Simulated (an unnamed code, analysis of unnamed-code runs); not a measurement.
# Li2O (Fm-3m): the host for defect calculations

Aim: the runs on the perfect crystal Li2O (Fm-3m) that a defect calculation needs first.

Method: plane-wave PAW DFT, LDA; relaxation of the defect-free supercell from its symmetric sites, in the first sound run; inputs show where later runs differ, in the unnamed code.

## Step 1: Set-up

The cell holds 135 atoms: 90 Li and 45 O. Cell: a = 9.533 Å, b = 9.533 Å, c = 15.888 Å, α = 60.0°, β = 60.0°, γ = 60.0°.

## Step 2: Defect free supercell relaxed from its symmetric sites

This cell, the one that will hold the defects, is built from the relaxed host. Its coarser k-points can move the atoms a little, so it is relaxed from the symmetric sites, as the reference for the test of stability.

The input, pristine.symmetric/input.yaml:

```yaml
crystal:
  lattice:
    - [0.0, 6.7408618159, 6.7408618159]
    - [6.7408618159, 0.0, 6.7408618159]
    - [11.2347696932, 11.2347696932, 0.0]
  atoms:
    - { symbol: Li, position: [0.25, 0.25, 0.15] }
    - { symbol: Li, position: [0.0833333333, 0.0833333333, 0.05] }
    - { symbol: O, position: [0.0, 0.0, 0.0] }
    - { symbol: Li, position: [0.25, 0.25, 0.35] }
    - { symbol: Li, position: [0.0833333333, 0.0833333333, 0.25] }
    - { symbol: O, position: [0.0, 0.0, 0.2] }
    - { symbol: Li, position: [0.25, 0.25, 0.55] }
    - { symbol: Li, position: [0.0833333333, 0.0833333333, 0.45] }
    - { symbol: O, position: [0.0, 0.0, 0.4] }
    - { symbol: Li, position: [0.25, 0.25, 0.75] }
    - { symbol: Li, position: [0.0833333333, 0.0833333333, 0.65] }
    - { symbol: O, position: [0.0, 0.0, 0.6] }
    - { symbol: Li, position: [0.25, 0.25, 0.95] }
    - { symbol: Li, position: [0.0833333333, 0.0833333333, 0.85] }
    - { symbol: O, position: [0.0, 0.0, 0.8] }
    - { symbol: Li, position: [0.25, 0.5833333333, 0.15] }
    - { symbol: Li, position: [0.0833333333, 0.4166666667, 0.05] }
    - { symbol: O, position: [0.0, 0.3333333333, 0.0] }
    - { symbol: Li, position: [0.25, 0.5833333333, 0.35] }
    - { symbol: Li, position: [0.0833333333, 0.4166666667, 0.25] }
    - { symbol: O, position: [0.0, 0.3333333333, 0.2] }
    - { symbol: Li, position: [0.25, 0.5833333333, 0.55] }
    - { symbol: Li, position: [0.0833333333, 0.4166666667, 0.45] }
    - { symbol: O, position: [0.0, 0.3333333333, 0.4] }
    - { symbol: Li, position: [0.25, 0.5833333333, 0.75] }
    - { symbol: Li, position: [0.0833333333, 0.4166666667, 0.65] }
    - { symbol: O, position: [0.0, 0.3333333333, 0.6] }
    - { symbol: Li, position: [0.25, 0.5833333333, 0.95] }
    - { symbol: Li, position: [0.0833333333, 0.4166666667, 0.85] }
    - { symbol: O, position: [0.0, 0.3333333333, 0.8] }
[... 99 atom lines left out ...]
    - { symbol: Li, position: [0.9166666667, 0.9166666667, 0.75] }
    - { symbol: Li, position: [0.75, 0.75, 0.65] }
    - { symbol: O, position: [0.6666666667, 0.6666666667, 0.6] }
    - { symbol: Li, position: [0.9166666667, 0.9166666667, 0.95] }
    - { symbol: Li, position: [0.75, 0.75, 0.85] }
    - { symbol: O, position: [0.6666666667, 0.6666666667, 0.8] }
basis:
  ecutwfc: 420
  xc_grid: 2
hamiltonian:
  xc: lda
kpoints:
  mp_grid: { grid: [1, 1, 1] }
scf:
  occupations: { method: fermi_dirac, width: 0.01 }
  max_iter: 80
output:
  forces: true
relax:
  f_tol: 0.01
  max_steps: 60
  escape_saddle: false
checkpoint:
  write: "../pristine.symmetric.run"
  compress: false
  write_wavefunctions: false
  write_every: 100000
```

Command:

```bash
$ dft run input.yaml --threads 4 --pin off --max-ram 7536MiB --backend cpu --events-out ev --progress --plain --runs-dir out
```

Numbers of over 12 decimals in the logs are rounded to 6 here.

Log:

```text
[... repeated set-up lines and file paths are left out, and long positions are rounded to six places ...]
Engine: dft, x86_64-unknown-linux-gnu
Pseudopotentials: kind: paw
Pseudopotential: Li, paw, valence charge 3, recommended cutoff 420 eV (normal), Li.paw
Pseudopotential: O, paw, valence charge 6, recommended cutoff 420 eV (normal), O.paw
Functional definition: SPW92
  exchange = slater_x
  correlation = pw_c
Crystal: 135 atoms, lattice volume = 1020.998 Å³
Basis set: ecut = 420 eV, 19973 PW (Γ), exchange–correlation on 128×128×216 points (8 copies of the dense FFT grid, shifted against one another)
Bands: 405, of which v1, the nominal top of the filled ones, is band 270 counted from 1 (269 counted from 0)
Symmetry: 180 space group operations
Space group: Fm-3m (ITA 225), of the structure as read, at distance tolerance 1.0e-4 Å
k-points: 1
Non-local potential: Li, projectors of the file, l = 0: 3, l = 1: 2, l = 2: 1
Non-local potential: O, projectors of the file, l = 0: 2, l = 1: 2, l = 2: 1
PAW form: soft (Blöchl's): semilocal exchange-correlation on the pseudo side does not see the compensation charge
PAW frozen core: O, regenerated for the run's functional, and the local potential with it (the file was generated under x = pbe(κ = 0.804, μ = 0.219515), c = pbe(β = 0.066725))
PAW one-centre angular grid: Li, 110 points (default); XC on 64 Gauss nodes
PAW one-centre angular grid: O, 110 points (default); XC on 64 Gauss nodes
Initial density: superposition of atomic densities (neutral atoms: chi_scale 0, normalization atom), corrected by the library's trained network
Initial wavefunctions: pseudopotential atomic-orbital guess
Functional: x = slater, c = lda
SCF iter   1: F=—  HF=-43286.921204 eV  |F-HF|=—  |Δ(HF+E_count)|=         —  Δρ=1.62e-2  dr2=2.24e0  ethr=1.77e-3  ⟨swp⟩=6.0  Hψ=1762  notcnv=0  defer=50
preconditioner: auto → Resta (q_TF=auto, 2.454 Å⁻¹)  ε∞=3.0  [insulator: Δε(μ)=5.485 eV  Ē_g=15.429 eV  σ=0.010 eV  W_gap=1.00  n_scr=262 (ndim 8)  ℏωp=22.0 eV  f_vac=0.000  D(μ)=0.00/eV (n_scr^D=0)  ε∞_Penn≈3.0]
SCF iter   2: F=—  HF=-43286.005489 eV  |F-HF|=—  |Δ(HF+E_count)|=   9.16e-1  Δρ=5.60e-3  dr2=2.76e-1  ethr=4.14e-4  ⟨swp⟩=2.0  Hψ=539  notcnv=0  defer=126
SCF iter   3: F=—  HF=-43285.859808 eV  |F-HF|=—  |Δ(HF+E_count)|=   1.46e-1  Δρ=1.07e-3  dr2=7.52e-3  ethr=5.11e-5  ⟨swp⟩=3.0  Hψ=559  notcnv=0  defer=126
SCF iter   4: F=—  HF=-43285.857873 eV  |F-HF|=—  |Δ(HF+E_count)|=   1.93e-3  Δρ=1.73e-4  dr2=2.59e-4  ethr=1.39e-6  ⟨swp⟩=2.0  Hψ=355  notcnv=0  defer=126
SCF iter   5: F=—  HF=-43285.857554 eV  |F-HF|=—  |Δ(HF+E_count)|=   3.19e-4  Δρ=2.13e-5  dr2=2.50e-6  ethr=4.79e-8  ⟨swp⟩=2.0  Hψ=385  notcnv=0  defer=126
SCF iter   6: F=-43285.857555 eV  HF=-43285.857555 eV  |F-HF|=5.89e-8  |Δ(HF+E_count)|=   7.61e-7  Δρ=4.31e-6  dr2=1.11e-7  ethr=4.62e-10  ⟨swp⟩=4.0  Hψ=974  notcnv=0
SCF 1 converged in 6 iterations: F = -43285.857555 eV  dr2 = 1.11e-7
  greatest PAW one-centre occupation: 1.001 electrons in one spin orbital (limit 2), on the Li atom at site 133 (counted from 0), in its partial waves of l = 0
relax step   1: F+E_penalty+E_count = -43285.85755473 eV  Δ(F+E_penalty+E_count) = +0.000e0 eV  max|allowed force component| = 1.033e-2 eV/Å  Δτ_max = 0.0000 Å  (6 SCF iters, dr2 threshold 2.50e-6 eV, accepted)
Initial density: handed on by an earlier stage of this run
Initial wavefunctions: those handed on with the density
iter 1 solved again at ethr=6.14e-9 eV; its pass at ethr=3.10e-3 eV (dr2=3.32e-5 eV) is discarded
SCF iter   1: F=—  HF=-43285.858388 eV  |F-HF|=—  |Δ(HF+E_count)|=         —  Δρ=7.22e-5  dr2=3.55e-5  ethr=6.14e-9  ⟨swp⟩=2.0  Hψ=1176  notcnv=0  defer=126
SCF iter   2: F=—  HF=-43285.858381 eV  |F-HF|=—  |Δ(HF+E_count)|=   7.88e-6  Δρ=3.91e-5  dr2=1.21e-5  ethr=6.14e-9  ⟨swp⟩=1.0  Hψ=279  notcnv=0  defer=126
iter 3 did not close the SCF: its close was put off for the readings that it lacked (scf_convergence_deferred on its scf_iter line)
SCF iter   3: F=-43285.858376 eV  HF=-43285.858376 eV  |F-HF|=1.34e-8  |Δ(HF+E_count)|=   4.12e-6  Δρ=3.54e-6  dr2=5.19e-8  ethr=2.23e-9  ⟨swp⟩=3.0  Hψ=550  notcnv=0  defer=126
iter 4 did not close the SCF: its close was put off for the readings that it lacked (scf_convergence_deferred on its scf_iter line)
SCF iter   4: F=-43285.858376 eV  HF=-43285.858376 eV  |F-HF|=1.06e-9  |Δ(HF+E_count)|=   1.48e-8  Δρ=5.98e-7  dr2=3.20e-9  ethr=9.61e-12  ⟨swp⟩=1.0  Hψ=279  notcnv=0  defer=126
iter 5 did not close the SCF: its close was put off for the readings that it lacked (scf_convergence_deferred on its scf_iter line)
SCF iter   5: F=-43285.858376 eV  HF=-43285.858376 eV  |F-HF|=1.46e-11  |Δ(HF+E_count)|=  2.62e-10  Δρ=1.05e-7  dr2=9.29e-11  ethr=1.00e-12  ⟨swp⟩=3.0  Hψ=518  notcnv=0  defer=126
SCF iter   6: F=-43285.858376 eV  HF=-43285.858376 eV  |F-HF|=1.46e-11  |Δ(HF+E_count)|=  1.46e-11  Δρ=1.93e-8  dr2=1.83e-12  ethr=1.00e-12  ⟨swp⟩=1.0  Hψ=688  notcnv=0
SCF 2 converged in 6 iterations: F = -43285.858376 eV  dr2 = 1.83e-12
relax step   2: F+E_penalty+E_count = -43285.85837640 eV  Δ(F+E_penalty+E_count) = -8.217e-4 eV  max|allowed force component| = 7.593e-3 eV/Å  Δτ_max = 0.0006 Å  (6 SCF iters, accepted)
SCF converged after 6 iterations
Free energy (F): -43285.858376 eV
Harris-Foulkes:  -43285.858376 eV  (|F-HF|=1.46e-11)
Internal energy: -43285.858376 eV  (E = F + TS)
E sigma→0 (E₀):  -43285.858376 eV
Fermi energy:    6.004577 eV
--- Per-component energies (eV) ---
  E_band       = -7476.633472
  E_kinetic    = 10044.063927
  E_local      = -24620.129704  (includes V_loc(G=0)·N_el)
  E_nonlocal   = -695.919774
  E_hartree    = 8047.066268
  E_xc         = -4333.538363
  E_vxc        = -5593.144118  (∫ρ·V_xc dr)
  E_paw        = -8305.265974  (= ΣΔE_a)
  E_vpaw       = -2705.751233  (= ΣTr[D̂ρ^β])
  E_aug_tail   = 0.114999  (compensation charges beyond the density's cutoff)
  E_ewald      = -23426.611220
  E_core_change = 4.361467  (= ΣΔE_core)
  E_smearing   = -0.000000  (= −TS)
  E_closure    = 0.000000  (closes the sum)
  Σ components = -43285.858376   (vs F -43285.858376, Δ=0.00e0)
--- Forces (eV/Å), atoms counted from 1 ---
  atom   1  Li     0.00759308     0.00759308    -0.00757217
  atom   2  Li    -0.00759308    -0.00759308     0.00757217
  atom   3  O      0.00000000     0.00000000    -0.00000000
  atom   4  Li     0.00759308     0.00759308    -0.00757217
  atom   5  Li    -0.00759308    -0.00759308     0.00757217
  atom   6  O     -0.00000000     0.00000000    -0.00000000
  atom   7  Li     0.00759308     0.00759308    -0.00757217
  atom   8  Li    -0.00759308    -0.00759308     0.00757217
[...]
atom  32  Li    -0.00759308    -0.00759308     0.00757217
  atom  33  O      0.00000000    -0.00000000     0.00000000
  atom  34  Li     0.00759308     0.00759308    -0.00757217
  atom  35  Li    -0.00759308    -0.00759308     0.00757217
  atom  36  O     -0.00000000    -0.00000000     0.00000000
  atom  37  Li     0.00759308     0.00759308    -0.00757217
  atom  38  Li    -0.00759308    -0.00759308     0.00757217
  atom  39  O      0.00000000    -0.00000000     0.00000000
  atom  40  Li     0.00759308     0.00759308    -0.00757217
[...]
atom 124  Li     0.00759308     0.00759308    -0.00757217
  atom 125  Li    -0.00759308    -0.00759308     0.00757217
  atom 126  O     -0.00000000     0.00000000    -0.00000000
  atom 127  Li     0.00759308     0.00759308    -0.00757217
  atom 128  Li    -0.00759308    -0.00759308     0.00757217
  atom 129  O     -0.00000000     0.00000000     0.00000000
  atom 130  Li     0.00759308     0.00759308    -0.00757217
  atom 131  Li    -0.00759308    -0.00759308     0.00757217
  atom 132  O     -0.00000000    -0.00000000    -0.00000000
  atom 133  Li     0.00759308     0.00759308    -0.00757217
  atom 134  Li    -0.00759308    -0.00759308     0.00757217
  atom 135  O     -0.00000000     0.00000000     0.00000000
  max |Σ_I F_I| component: 1.72e-16 eV/Å
--- Relaxed structure (2 steps of the walk, 2 accepted, 0 SCFs on fresh bases) ---
  F+E_penalty+E_count = -43285.85837640 eV   max|allowed force component| = 7.593e-3 eV/Å
  atoms:
    - { symbol: Li, position: [0.249975, 0.249975, 0.150045] }
    - { symbol: Li, position: [0.083359, 0.083359, 0.049955] }
    - { symbol: O, position: [0, 0, 0] }
    - { symbol: Li, position: [0.249975, 0.249975, 0.350045] }
    - { symbol: Li, position: [0.083359, 0.083359, 0.249955] }
    - { symbol: O, position: [0, 0, 0.2] }
    - { symbol: Li, position: [0.249975, 0.249975, 0.550045] }
    - { symbol: Li, position: [0.083359, 0.083359, 0.449955] }
    - { symbol: O, position: [0, 0, 0.4] }
    - { symbol: Li, position: [0.249975, 0.249975, 0.750045] }
    - { symbol: Li, position: [0.083359, 0.083359, 0.649955] }
    - { symbol: O, position: [0, 0, 0.6] }
    - { symbol: Li, position: [0.249975, 0.249975, 0.950045] }
    - { symbol: Li, position: [0.083359, 0.083359, 0.849955] }
    - { symbol: O, position: [0, 0, 0.8] }
    - { symbol: Li, position: [0.249975, 0.583308, 0.150045] }
    - { symbol: Li, position: [0.083359, 0.416692, 0.049955] }
    - { symbol: O, position: [0.0, 0.333333, 0.0] }
    - { symbol: Li, position: [0.249975, 0.583308, 0.350045] }
    - { symbol: Li, position: [0.083359, 0.416692, 0.249955] }
    - { symbol: O, position: [2.7755575615628914e-17, 0.333333, 0.200000] }
    - { symbol: Li, position: [0.249975, 0.583308, 0.550045] }
    - { symbol: Li, position: [0.083359, 0.416692, 0.449955] }
    - { symbol: O, position: [2.7755575615628914e-17, 0.333333, 0.4] }
    - { symbol: Li, position: [0.249975, 0.583308, 0.750045] }
    - { symbol: Li, position: [0.083359, 0.416692, 0.649955] }
    - { symbol: O, position: [2.7755575615628914e-17, 0.333333, 0.6] }
    - { symbol: Li, position: [0.249975, 0.583308, 0.950045] }
    - { symbol: Li, position: [0.083359, 0.416692, 0.849955] }
    - { symbol: O, position: [-8.326672684688674e-17, 0.333333, 0.800000] }
    - { symbol: Li, position: [0.249975, 0.916641, 0.150045] }
    - { symbol: Li, position: [0.083359, 0.750025, 0.049955] }
    - { symbol: O, position: [0.0, 0.666667, 0.0] }
    - { symbol: Li, position: [0.249975, 0.916641, 0.350045] }
    - { symbol: Li, position: [0.083359, 0.750025, 0.249955] }
    - { symbol: O, position: [0.0, 0.666667, 0.2] }
    - { symbol: Li, position: [0.249975, 0.916641, 0.550045] }
    - { symbol: Li, position: [0.083359, 0.750025, 0.449955] }
    - { symbol: O, position: [5.551115123125783e-17, 0.666667, 0.400000] }
    - { symbol: Li, position: [0.249975, 0.916641, 0.750045] }
    - { symbol: Li, position: [0.083359, 0.750025, 0.649955] }
    - { symbol: O, position: [-5.551115123125783e-17, 0.666667, 0.600000] }
    - { symbol: Li, position: [0.249975, 0.916641, 0.950045] }
    - { symbol: Li, position: [0.083359, 0.750025, 0.849955] }
    - { symbol: O, position: [5.551115123125783e-17, 0.666667, 0.8] }
    - { symbol: Li, position: [0.583308, 0.249975, 0.150045] }
    - { symbol: Li, position: [0.416692, 0.083359, 0.049955] }
    - { symbol: O, position: [0.333333, 0.0, 0.0] }
    - { symbol: Li, position: [0.583308, 0.249975, 0.350045] }
    - { symbol: Li, position: [0.416692, 0.083359, 0.249955] }
    - { symbol: O, position: [0.333333, 2.7755575615628914e-17, 0.200000] }
    - { symbol: Li, position: [0.583308, 0.249975, 0.550045] }
    - { symbol: Li, position: [0.416692, 0.083359, 0.449955] }
    - { symbol: O, position: [0.333333, 2.7755575615628914e-17, 0.4] }
    - { symbol: Li, position: [0.583308, 0.249975, 0.750045] }
    - { symbol: Li, position: [0.416692, 0.083359, 0.649955] }
    - { symbol: O, position: [0.333333, 2.7755575615628914e-17, 0.6] }
    - { symbol: Li, position: [0.583308, 0.249975, 0.950045] }
    - { symbol: Li, position: [0.416692, 0.083359, 0.849955] }
    - { symbol: O, position: [0.333333, -8.326672684688674e-17, 0.800000] }
[...]
- { symbol: O, position: [0.333333, 0.333333, 0.0] }
[...]
- { symbol: O, position: [0.333333, 0.333333, 0.200000] }
[...]
- { symbol: O, position: [0.333333, 0.333333, 0.400000] }
[...]
- { symbol: O, position: [0.333333, 0.333333, 0.600000] }
[...]
- { symbol: O, position: [0.333333, 0.333333, 0.800000] }
[...]
- { symbol: O, position: [0.333333, 0.666667, 0.0] }
[...]
- { symbol: O, position: [0.333333, 0.666667, 0.200000] }
[...]
- { symbol: O, position: [0.333333, 0.666667, 0.4] }
[...]
- { symbol: O, position: [0.333333, 0.666667, 0.6] }
[...]
- { symbol: O, position: [0.333333, 0.666667, 0.800000] }
[...]
- { symbol: O, position: [0.666667, 0.0, 0.0] }
[...]
- { symbol: O, position: [0.666667, 0.0, 0.2] }
[...]
- { symbol: O, position: [0.666667, 5.551115123125783e-17, 0.400000] }
[...]
- { symbol: O, position: [0.666667, -5.551115123125783e-17, 0.600000] }
[...]
- { symbol: O, position: [0.666667, 5.551115123125783e-17, 0.8] }
[...]
- { symbol: O, position: [0.666667, 0.333333, 0.0] }
[...]
- { symbol: O, position: [0.666667, 0.333333, 0.200000] }
[...]
- { symbol: O, position: [0.666667, 0.333333, 0.4] }
[...]
- { symbol: O, position: [0.666667, 0.333333, 0.6] }
    - { symbol: Li, position: [0.916641, 0.583308, 0.950045] }
    - { symbol: Li, position: [0.750025, 0.416692, 0.849955] }
    - { symbol: O, position: [0.666667, 0.333333, 0.800000] }
    - { symbol: Li, position: [0.916641, 0.916641, 0.150045] }
    - { symbol: Li, position: [0.750025, 0.750025, 0.049955] }
    - { symbol: O, position: [0.666667, 0.666667, 0.0] }
    - { symbol: Li, position: [0.916641, 0.916641, 0.350045] }
    - { symbol: Li, position: [0.750025, 0.750025, 0.249955] }
    - { symbol: O, position: [0.666667, 0.666667, 0.200000] }
    - { symbol: Li, position: [0.916641, 0.916641, 0.550045] }
    - { symbol: Li, position: [0.750025, 0.750025, 0.449955] }
    - { symbol: O, position: [0.666667, 0.666667, 0.400000] }
    - { symbol: Li, position: [0.916641, 0.916641, 0.750045] }
    - { symbol: Li, position: [0.750025, 0.750025, 0.649955] }
    - { symbol: O, position: [0.666667, 0.666667, 0.6] }
    - { symbol: Li, position: [0.916641, 0.916641, 0.950045] }
    - { symbol: Li, position: [0.750025, 0.750025, 0.849955] }
    - { symbol: O, position: [0.666667, 0.666667, 0.800000] }
```

Wall time 7.1 s (4 threads of Intel Xeon 6975P-C (Granite Rapids), shared host); peak memory 1.4 GiB.

No atom moved by 0.005 Å in the relaxation.

(Continued in part 2 of 2.)

[Logs are printed without paths, hosts, clocks, repeated set-up lines and the standing remarks that a program may print on its own settings, such as how far it seeks lower states.]

[Hosts, paths, dates, database ids (printed as entryN), source tags and the programs' standing remarks are cut or masked in the printed files.]

[Runs of the host that timed out are not shown.]

[For some hosts the program warned that the k-mesh of the response run may be too coarse for force constants and the static dielectric constant; such warnings are not always shown.]
